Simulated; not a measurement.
# Te on Os(0001): change of the work function

Aim: the work function of Os(0001) at several coverages of Te (hcp site), and the dipole that each adsorbate carries.

Method: plane-wave DFT, r2SCAN, built-in PAW, in the first sound run; inputs show where later runs differ.

Most raw output is cut from this account.

## 1. The structure

The cell holds 4 atoms: 4 Os. Its edges and angles: a = 2.740 Å, b = 2.740 Å, c = 24.490 Å, α = 90.0°, β = 90.0°, γ = 60.0°. Vacuum lies along c.

## 2. The clean slab

The bare slab comes first, as the zero from which every change is counted. The two lowest layers are held at bulk places and the upper ones relax. The dipole correction removes the false field that a one-sided slab makes across the periodic vacuum, so each face gets a flat vacuum level of its own.

Contents of input.yaml:

```yaml
crystal:
  lattice:
    - [2.74, 0.0, 0.0]
    - [1.37, 2.3729096064, 0.0]
    - [0.0, 0.0, 24.48969]
  atoms:
    - { symbol: Os, position: [0.6666666667, 0.6666666667, 0.3675015894] }
    - { symbol: Os, position: [0.0, 0.0, 0.4558338631] }
    - { symbol: Os, position: [0.6666666667, 0.6666666667, 0.5441661369] }
    - { symbol: Os, position: [0.0, 0.0, 0.6324984106] }
kpoints:
  mp_grid: { grid: [13, 13, 1] }
hamiltonian:
  xc: r2scan
scf:
  occupations: { method: fermi_dirac, width: 0.1 }
  convergence: { dr2_threshold: 1.0e-08 }
efield:
  axis: 3
  dipole_correction: true
  ramp_position: 0.97
  ramp_width: 0.06
relax:
  f_tol: 0.02
  max_steps: 60
  constraints: [{ sites: [0, 1] }]
output:
  write_potential: true
  write_density: true
  volumetric_format: npy
```

Run with:

```console
dft run input.yaml --threads 4 --pin off --max-ram 12288MiB --backend cpu --events-out ev --progress --plain --runs-dir out
```

Elapsed: 33 s, on 4 threads of Arm Neoverse V1, shared host; peak memory 0.77 GiB.

Step by step:

```tsv
step	energy less that of the first step (eV)	largest force component (eV/Å)
1	0.0000	0.9967
2	0.0291	1.6064
3	-0.0422	0.1922
4	-0.0431	0.0108
```

Relaxation step 2 was tried and not accepted.

The run keeps the 6 symmetry operations that it works with, so distortions that break them were not tested.

The atoms that moved most (Å):

```tsv
atom	dx	dy	dz	length
Os4	0.000	0.000	-0.089	0.089
Os3	0.000	0.000	-0.009	0.009
```

This step gave:

```yaml
energy_at_zero_smearing: -45587.8529 eV
work_function_upper_face: 5.392 eV
work_function_lower_face: 5.435 eV
dipole_along_the_normal: 0.001548 e·Å
step_between_the_vacuum_levels: -0.04309 eV
```

Running mean over 2.16323 Å of the planar mean; the ramp of the sawtooth is left out. Table of electron's electrostatic potential energy less the Fermi level by z:

z (Å), electron's electrostatic potential energy less the Fermi level (eV) and a bar from the least value:
```
        3        5.4 ##############################
        4        5.4 ##############################
        5        5.4 ##############################
        6        5.3 ##############################
        7        4.1 ############################
        8       -4.9 ##############
        9      -12.0 ##
       10      -12.6 ##
       11      -12.8 #
       12      -13.0 #
       13      -13.0 #
       14      -13.5 
       15      -12.9 #
       16       -9.3 #######
       17        1.7 ########################
       18        5.1 #############################
       19        5.4 ##############################
       20        5.4 ##############################
       21        5.4 ##############################
```

The relaxation took 4 steps and lowered the energy by 0.043 eV; the largest force on the free atoms ends at 0.011 eV/Å.

The work function of the upper face is 5.39 eV.

## 3. Adsorbate added, k-mesh 7×7×1, coverage 0.25 ML

System of this step: Te/Os(0001). The cell holds 17 atoms: 16 Os and 1 Te. Cell: a = 5.480 Å, b = 5.480 Å, c = 26.904 Å, α = 90.0°, β = 90.0°, γ = 60.0°. Vacuum lies along c.

The clean slab as it ended is repeated in the plane and the adsorbate is set on one face; the cell's size fixes the coverage, and the k-mesh shrinks with it to keep the sampling density about even. Adsorbate and upper layers relax, since the dipole depends on the height.

Contents of input.yaml:

```yaml
crystal:
  lattice:
    - [5.48, 0.0, 0.0]
    - [2.74, 4.7458192128, 0.0]
    - [0.0, 0.0, 26.9036622771]
  atoms:
    - { symbol: Os, position: [0.3333333333, 0.3333333333, 0.3345269468] }
    - { symbol: Os, position: [0.0, 0.0, 0.4149334721] }
    - { symbol: Os, position: [0.3333333333, 0.3333333333, 0.4949900227] }
    - { symbol: Os, position: [0.0, 0.0, 0.5724375507] }
    - { symbol: Os, position: [0.3333333333, 0.8333333333, 0.3345269468] }
    - { symbol: Os, position: [0.0, 0.5, 0.4149334721] }
    - { symbol: Os, position: [0.3333333333, 0.8333333333, 0.4949900227] }
    - { symbol: Os, position: [0.0, 0.5, 0.5724375507] }
    - { symbol: Os, position: [0.8333333333, 0.3333333333, 0.3345269468] }
    - { symbol: Os, position: [0.5, 0.0, 0.4149334721] }
    - { symbol: Os, position: [0.8333333333, 0.3333333333, 0.4949900227] }
    - { symbol: Os, position: [0.5, 0.0, 0.5724375507] }
    - { symbol: Os, position: [0.8333333333, 0.8333333333, 0.3345269468] }
    - { symbol: Os, position: [0.5, 0.5, 0.4149334721] }
    - { symbol: Os, position: [0.8333333333, 0.8333333333, 0.4949900227] }
    - { symbol: Os, position: [0.5, 0.5, 0.5724375507] }
    - { symbol: Te, position: [0.3333333333, 0.3333333333, 0.6654730532] }
kpoints:
  mp_grid: { grid: [7, 7, 1] }
hamiltonian:
  xc: r2scan
scf:
  occupations: { method: fermi_dirac, width: 0.1 }
  convergence: { dr2_threshold: 1.0e-08 }
efield:
  axis: 3
  dipole_correction: true
  ramp_position: 0.97
  ramp_width: 0.06
relax:
  f_tol: 0.02
  max_steps: 60
  constraints: [{ sites: [0, 1, 4, 5, 8, 9, 12, 13] }]
output:
  bader: true
  dos: { projected: true, e_range: [-8, 4] }
  write_potential: true
  write_density: true
  volumetric_format: npy
  elf: true
```

It took 7.2 min on 4 threads; peak memory 4.7 GiB; 28 min of CPU time.

Relaxation path:

```tsv
step	energy less that of the first step (eV)	largest force component (eV/Å)
1	0.0000	2.8945
2	-0.5106	1.2864
3	-0.5746	0.9468
4	-0.6071	0.1062
5	-0.6095	0.0411
6	-0.6098	0.0192
```

Forces are held to the 6 operations that the run works with; a distortion that breaks them can't arise in this run.

The atoms that moved most (Å):

```tsv
atom	dx	dy	dz	length
Te17	0.000	0.000	-0.341	0.341
Os4	0.000	0.000	-0.039	0.039
Os8	-0.016	0.009	0.018	0.026
Os12	0.000	-0.019	0.018	0.026
Os16	0.016	0.009	0.018	0.026
Os15	-0.004	-0.002	-0.006	0.008
Os7	0.004	-0.002	-0.006	0.008
Os11	0.000	0.005	-0.006	0.008
```

The relaxed structure:

```xyz
17
Lattice="5.4800 0.0000 0.0000 2.7400 4.7458 0.0000 0.0000 0.0000 26.9037" Properties=species:S:1:pos:R:3
Os    2.7400    1.5819    9.0000
Os    0.0000    0.0000   11.1632
Os    2.7400    1.5819   13.3143
Os    0.0000    0.0000   15.3622
Os    4.1100    3.9548    9.0000
Os    1.3700    2.3729   11.1632
Os    4.1142    3.9524   13.3106
Os    1.3538    2.3823   15.4187
Os    5.4800    1.5819    9.0000
Os    2.7400    0.0000   11.1632
Os    5.4800    1.5868   13.3106
Os    2.7400   -0.0187   15.4187
Os    6.8500    3.9548    9.0000
Os    4.1100    2.3729   11.1632
Os    6.8458    3.9524   13.3106
Os    4.1262    2.3823   15.4187
Te    2.7400    1.5819   17.5625
```

This step gave:

```
energy at zero smearing        : -189348.8299 eV
work function, upper face      : 4.449 eV
work function, lower face      : 5.387 eV
dipole along the normal        : 0.1347 e·Å
step between the vacuum levels : -0.9373 eV
```

Running mean over 2.16323 Å of the planar mean; the ramp of the sawtooth is left out. Electron's electrostatic potential energy less the Fermi level against z:

z (Å), electron's electrostatic potential energy less the Fermi level (eV) and a bar from the least value:
```
        4        5.4 ##############################
        5        5.4 ##############################
        6        5.3 ##############################
        7        4.1 ############################
        8       -5.0 ##############
        9      -12.1 ##
       10      -12.6 #
       11      -12.9 #
       12      -13.1 #
       13      -13.1 #
       14      -13.5 
       15      -13.0 #
       16      -10.3 #####
       17       -0.6 #####################
       18        2.3 #########################
       19        3.4 ###########################
       20        4.4 ############################
       21        4.4 #############################
       22        4.4 #############################
       23        4.4 #############################
```

The density of states has structure finer than the step of the table below, so its rows give means over 0.25 eV, whole bins alone (the curve runs from -8 to 1.98 eV). Peaks (eV: height): -7.370: 48.0, -3.910: 35.9, -2.650: 38.8, -2.350: 35.1, -2.200: 34.5, -1.800: 33.8, 1.440: 41.8.

Density of states against energy, zero at the Fermi level; means over each step:

```tsv
energy (eV)	density of states (states/eV a cell)
-7.75	8.90
-7.50	11.9
-7.25	13.5
-7.00	13.4
-6.75	14.1
-6.50	15.0
-6.25	16.2
-6.00	10.6
-5.75	11.5
-5.50	17.0
-5.25	18.3
-5.00	15.2
-4.75	17.0
-4.50	13.5
-4.25	12.6
-4.00	18.3
-3.75	17.4
-3.50	22.2
-3.25	18.7
-3.00	18.5
-2.75	27.7
-2.50	28.8
-2.25	25.1
-2.00	25.0
-1.75	21.1
-1.50	11.7
-1.25	12.8
-1.00	10.4
-0.75	13.6
-0.50	17.4
-0.25	9.21
0.00	9.54
0.25	17.9
0.50	13.6
0.75	10.9
1.00	9.98
1.25	18.5
1.50	27.9
1.75	17.9
```

Projected DOS per atom over height of the atomic layer and energy from the Fermi level. Layers: Os4 Os4 Os4 Os4 Te from below.

Ten even steps from '0' (0.11 states/eV) to '9' (2.06 states/eV), each cell a mean:
```
46631
65563
33110
43241
42130
63241
42231
32233
65464
95563
95684
44563
55554
33345
44332
34432
34451
23330
34430
14630
14520
02310
```
Columns: height of the atomic layer (Å) from 9 to 17.6; rows upwards: energy from the Fermi level (eV) from -7.96 to 1.95.

Electrostatic potential energy in the ca plane at fractional y = 0.333, with atoms of Os and Te within 0.2 Å of it. With pseudopotentials it is smooth inside the atoms' cores, unlike the true potential.

Values in eV, 8 rows by 16 columns, each cell a mean:
```
-38 -17   1   2 -27 -32   2   2   9  10  10  10  10  10  10  10
-46 -23   4   4 -34 -39   3   6  10  10  10  10  10  10  10  10
-13  -3  -7  -4  -7 -10  -2  -8   8   9  10  10  10  10  10  10
 -1   2 -13  -8   1   0  -5 -14   2  -1   8  10  10  10  10  10
-38 -17   1   2 -27 -32   2   1  -5   2   0  10  10  10  10  10
-46 -23   4   4 -34 -40   3   4  -4   9  -2  10  10  10  10  10
-13  -3  -7  -4  -7 -10  -2  -8  -2  -7   5  10  10  10  10  10
 -1   2 -13  -8   1   0  -5 -14   6   8   9  10  10  10  10  10
```
Columns run along c (16.0 Å, from fractional 0.32 to 0.91 of the cell; values clipped at the 3rd and 97th percentile), rows up along a (5.5 Å). Atoms in or near the plane, at fractional coordinates: Os at (0.33, 0.33), Os at (0.49, 0.33), Os at (0.33, 0.83), Os at (0.49, 0.83), Te at (0.65, 0.33).

ELF in the ca plane at fractional y = 0.333, with atoms of Os and Te within 0.2 Å of it. It is the smooth field of the valence electrons, not physical close to the nuclei.

Ten even steps from '0' (0.00) to '9' (0.81), each cell a mean:
```
67754433334357753433343221111000000000000000
87774443343477773444454310000000000000000000
86674443343485673444554310000000000000000000
78864433344478863433444211000000000000000000
45544433334345544433433333332110000000000000
44334335533444344345532456776531000000000000
44334335533444334345433677899853100000000000
45544434434345534433335655679975200000000000
78874433344478863433345421268986310000000000
85674443343485674344445300048996310000000000
87774443343477773443345410158996310000000000
57754433334357753433335543479985200000000000
44334334433434334334434666789864100000000000
54444235533444444345533577888642000000000000
34334334433433334344432345554310000000000000
```
Columns run along c (16.0 Å, from fractional 0.32 to 0.91 of the cell), rows up along a (5.5 Å). Atoms in or near the plane, at fractional coordinates: Os at (0.33, 0.33), Os at (0.49, 0.33), Os at (0.33, 0.83), Os at (0.49, 0.83), Te at (0.65, 0.33).

Valence density in the ca plane at fractional y = 0.333, with atoms of Os and Te within 0.2 Å of it. It is the smooth field of the valence electrons, not physical close to the nuclei.

Ten steps, logarithmic in the rise over the least value, from '0' (0 e/Å³) to '9' (15 e/Å³), each cell a mean:
```
56653233332357653333321100000000000000000000
78874322223478874322221000000000000000000000
78874322223578874222221000000000000000000000
67764223322467763333221000000000000000000000
45543234432345543334431100000000000000000000
23322245542223322345532111100000000000000000
23322245542223322345532222211000000000000000
45543234432345543334332344432100000000000000
67764223322468763223223478752100000000000000
78874322223578874222223589963100000000000000
78874222222478874222223489853100000000000000
56653233332356653233322356642100000000000000
34432234432234432344432233321000000000000000
23222245542223322345532211110000000000000000
34332234432234332345432110000000000000000000
```
Columns run along c (16.0 Å, from fractional 0.32 to 0.91 of the cell), rows up along a (5.5 Å). Atoms in or near the plane, at fractional coordinates: Os at (0.33, 0.33), Os at (0.49, 0.33), Os at (0.33, 0.83), Os at (0.49, 0.83), Te at (0.65, 0.33).

The relaxation took 6 steps and lowered the energy by 0.61 eV; the largest force on the free atoms ends at 0.019 eV/Å.

By hand: a sheet of dipoles makes a step −p/(ε₀A) in the electron's potential. With e/ε₀ = 180.95 V·Å, p = 0.1347 e·Å and A = 26.01 Å², that is −180.95 × (0.1347) / 26.01 = -0.937 eV, and the two vacuum levels of the run differ by -0.937 eV.

The covered face has 4.45 eV, -0.94 eV against the clean one; the bare back face has moved by -0.05 eV, a measure of how thin the slab is.

## 4. Adsorbate added, k-mesh 7×7×1, coverage 0.5 ML

System of this step: Te/Os(0001). The cell holds 18 atoms: 16 Os and 2 Te. Its edges and angles: a = 5.480 Å, b = 5.480 Å, c = 26.904 Å, α = 90.0°, β = 90.0°, γ = 60.0°. Vacuum lies along c.

Another coverage, to see how the dipoles act on each other as their distance changes.

input.yaml: that of step 3 with these lines changed.

```diff
@@ -23,2 +23,3 @@
     - { symbol: Te, position: [0.3333333333, 0.3333333333, 0.6654730532] }
+    - { symbol: Te, position: [0.8333333333, 0.3333333333, 0.6654730532] }
 kpoints:
@@ -45,2 +46 @@
   volumetric_format: npy
-  elf: true
```

The job ended after 13 min (4 threads; peak memory 6 GiB).

The steps of the relaxation:

```tsv
step	energy less that of the first step (eV)	largest force component (eV/Å)
1	0.0000	1.1936
2	-0.3978	0.2389
3	-0.4265	0.1883
4	-0.4443	0.0421
5	-0.4446	0.0072
```

Forces are held to the 4 operations that the run works with; a distortion that breaks them can't arise in this run.

The atoms that moved most (Å):

```tsv
atom	dx	dy	dz	length
Te18	0.000	-0.186	-0.222	0.289
Te17	0.000	-0.186	-0.222	0.289
Os8	0.000	0.011	0.019	0.022
Os16	0.000	0.011	0.019	0.022
Os12	0.000	0.019	-0.010	0.022
Os4	0.000	0.019	-0.010	0.022
Os7	0.000	0.001	-0.015	0.015
Os15	0.000	0.001	-0.015	0.015
```

The relaxed structure:

```xyz
18
Lattice="5.4800 0.0000 0.0000 2.7400 4.7458 0.0000 0.0000 0.0000 26.9037" Properties=species:S:1:pos:R:3
Os    2.7400    1.5819    9.0000
Os    0.0000    0.0000   11.1632
Os    2.7400    1.5836   13.3098
Os    0.0000    0.0188   15.3902
Os    4.1100    3.9548    9.0000
Os    1.3700    2.3729   11.1632
Os    4.1100    3.9554   13.3017
Os    1.3700    2.3843   15.4199
Os    5.4800    1.5819    9.0000
Os    2.7400    0.0000   11.1632
Os    5.4800    1.5836   13.3098
Os    2.7400    0.0188   15.3902
Os    6.8500    3.9548    9.0000
Os    4.1100    2.3729   11.1632
Os    6.8500    3.9554   13.3017
Os    4.1100    2.3843   15.4199
Te    2.7400    1.3958   17.6819
Te    5.4800    1.3958   17.6819
```

Numbers from this step:

| Item | Value |
| --- | --- |
| energy at zero smearing | -196343.4374 eV |
| work function, upper face | 3.711 eV |
| work function, lower face | 5.361 eV |
| dipole along the normal | 0.2371 e·Å |
| step between the vacuum levels | -1.650 eV |

The density of states has structure finer than the step of the table below, so its rows give means over 0.25 eV, whole bins alone (the curve runs from -8 to 1.98 eV). Peaks (eV: height): -7.430: 28.6, -5.230: 31.4, -3.220: 32.0, -2.740: 33.2, -2.620: 44.3, -2.380: 29.5, 1.380: 38.7.

Table of density of states by energy, zero at the Fermi level; means over each step:

```tsv
energy (eV)	density of states (states/eV a cell)
-7.75	8.84
-7.50	14.7
-7.25	11.8
-7.00	14.3
-6.75	15.4
-6.50	14.4
-6.25	16.2
-6.00	11.7
-5.75	13.8
-5.50	16.3
-5.25	21.3
-5.00	13.6
-4.75	20.2
-4.50	13.9
-4.25	15.2
-4.00	13.5
-3.75	17.5
-3.50	23.4
-3.25	21.2
-3.00	19.1
-2.75	28.4
-2.50	27.1
-2.25	23.3
-2.00	21.0
-1.75	18.0
-1.50	12.5
-1.25	12.5
-1.00	11.4
-0.75	16.1
-0.50	14.2
-0.25	10.5
0.00	13.6
0.25	13.3
0.50	13.6
0.75	12.1
1.00	14.6
1.25	19.4
1.50	25.6
1.75	19.8
```

Projected DOS per atom over height of the atomic layer and energy from the Fermi level. Layers: Os4 Os4 Os4 Os4 Te2 from below.

Ten even steps from '_' (0.23 states/eV) to '@' (2.11 states/eV), each cell a mean:
```
--****--..
**==++++..
--::::::__
--::..--__
==....::__
++::..--__
==....::__
--::..::..
**==--++..
@@====++..
@@++**##::
--==++++::
====++++..
::--::::::
--==------
--==------
--==--++::
..--::--..
--==--::__
__==++::__
__====::__
__::--..__
```
Columns: height of the atomic layer (Å) from 9 to 17.7; rows upwards: energy from the Fermi level (eV) from -7.96 to 1.95.

The relaxation took 5 steps and lowered the energy by 0.44 eV; the largest force on the free atoms ends at 0.0072 eV/Å.

The covered face has 3.71 eV, -1.68 eV against the clean one; the bare back face has moved by -0.07 eV, a measure of how thin the slab is.

## 5. Adsorbate added, k-mesh 13×13×1, coverage 1 ML

System of this step: Te/Os(0001). The cell holds 5 atoms: 4 Os and 1 Te. Its edges and angles: a = 2.740 Å, b = 2.740 Å, c = 26.904 Å, α = 90.0°, β = 90.0°, γ = 60.0°. Vacuum lies along c.

input.yaml, the sections that differ from step 4:

```yaml
crystal:
  lattice:
    - [2.74, 0.0, 0.0]
    - [1.37, 2.3729096064, 0.0]
    - [0.0, 0.0, 26.9036622771]
  atoms:
    - { symbol: Os, position: [0.6666666667, 0.6666666667, 0.3345269468] }
    - { symbol: Os, position: [0.0, 0.0, 0.4149334721] }
    - { symbol: Os, position: [0.6666666667, 0.6666666667, 0.4949900227] }
    - { symbol: Os, position: [0.0, 0.0, 0.5724375507] }
    - { symbol: Te, position: [0.6666666667, 0.6666666667, 0.6654730532] }
kpoints:
  mp_grid: { grid: [13, 13, 1] }
relax:
  f_tol: 0.02
  max_steps: 60
  constraints: [{ sites: [0, 1] }]
output:
  bader: true
  write_potential: true
  write_density: true
  volumetric_format: npy
# hamiltonian, scf, efield: as in step 4
```

Elapsed: 54 s, on 4 threads; peak memory 0.9 GiB.

The steps of the relaxation:

```tsv
step	energy less that of the first step (eV)	largest force component (eV/Å)
1	0.0000	0.4470
2	-0.0066	0.2270
3	0.0376	0.6817
4	-0.0093	0.0113
```

Relaxation step 3 was tried and not accepted.

Forces are held to the 6 operations that the run works with; a distortion that breaks them can't arise in this run.

The atoms that moved most (Å):

```tsv
atom	dx	dy	dz	length
Te5	0.000	0.000	-0.036	0.036
Os4	0.000	0.000	0.026	0.026
Os3	0.000	0.000	-0.013	0.013
```

The relaxed structure:

```xyz
5
Lattice="2.7400 0.0000 0.0000 1.3700 2.3729 0.0000 0.0000 0.0000 26.9037" Properties=species:S:1:pos:R:3
Os    2.7400    1.5819    9.0000
Os    0.0000    0.0000   11.1632
Os    2.7400    1.5819   13.3041
Os    0.0000    0.0000   15.4268
Te    2.7400    1.5819   17.8673
```

The relaxation took 4 steps and lowered the energy by 0.0093 eV; the largest force on the free atoms ends at 0.011 eV/Å.

The covered face has 2.95 eV, -2.44 eV against the clean one; the bare back face has moved by -0.08 eV, a measure of how thin the slab is.

## 6. Work function against coverage

This step: plane-wave DFT, r2SCAN, built-in PAW; work function against coverage.

The runs are now put side by side.

This step gave:

- work function of the clean face: 5.392 eV
- largest change of the work function: -2.443 eV

Work function of the covered face against coverage:

```tsv
coverage (adsorbates/nm²)	work function of the covered face (eV)
0.00	5.39
3.85	4.45
7.69	3.71
15.38	2.95
```

The dipole per adsorbate comes from the change of the cell's dipole. Coverage, by row:

```tsv
coverage (1/nm²)	coverage (ML)	work function (eV)	change (eV)	dipole per adsorbate, positive end outwards (debye)	mean height of the added atoms over the highest substrate atom (Å)
3.845	0.25	4.449	-0.943	0.617	2.144
7.69	0.5	3.711	-1.681	0.555	2.262
15.38	1	2.949	-2.443	0.408	2.441
```

[end of part 1 of 2]

[Logs are printed without paths, hosts, clocks, repeated set-up lines and the standing remarks that a program may print on its own settings, such as how far it seeks lower states.]

[Hosts, paths, dates, database ids (printed as entryN), source tags and the programs' standing remarks are cut or masked in the printed files.]

[Maps of the electrostatic potential energy from the program leave out the sawtooth potential of an applied field or a dipole correction, so their vacuum need not be flat; planar profiles and work functions include it.]

[The density of states shown here was stored with 400 of the rows of the run's finer table, so its peaks can read low, often by over a quarter, or be missed, and its means over a window can be off by a tenth or more.]
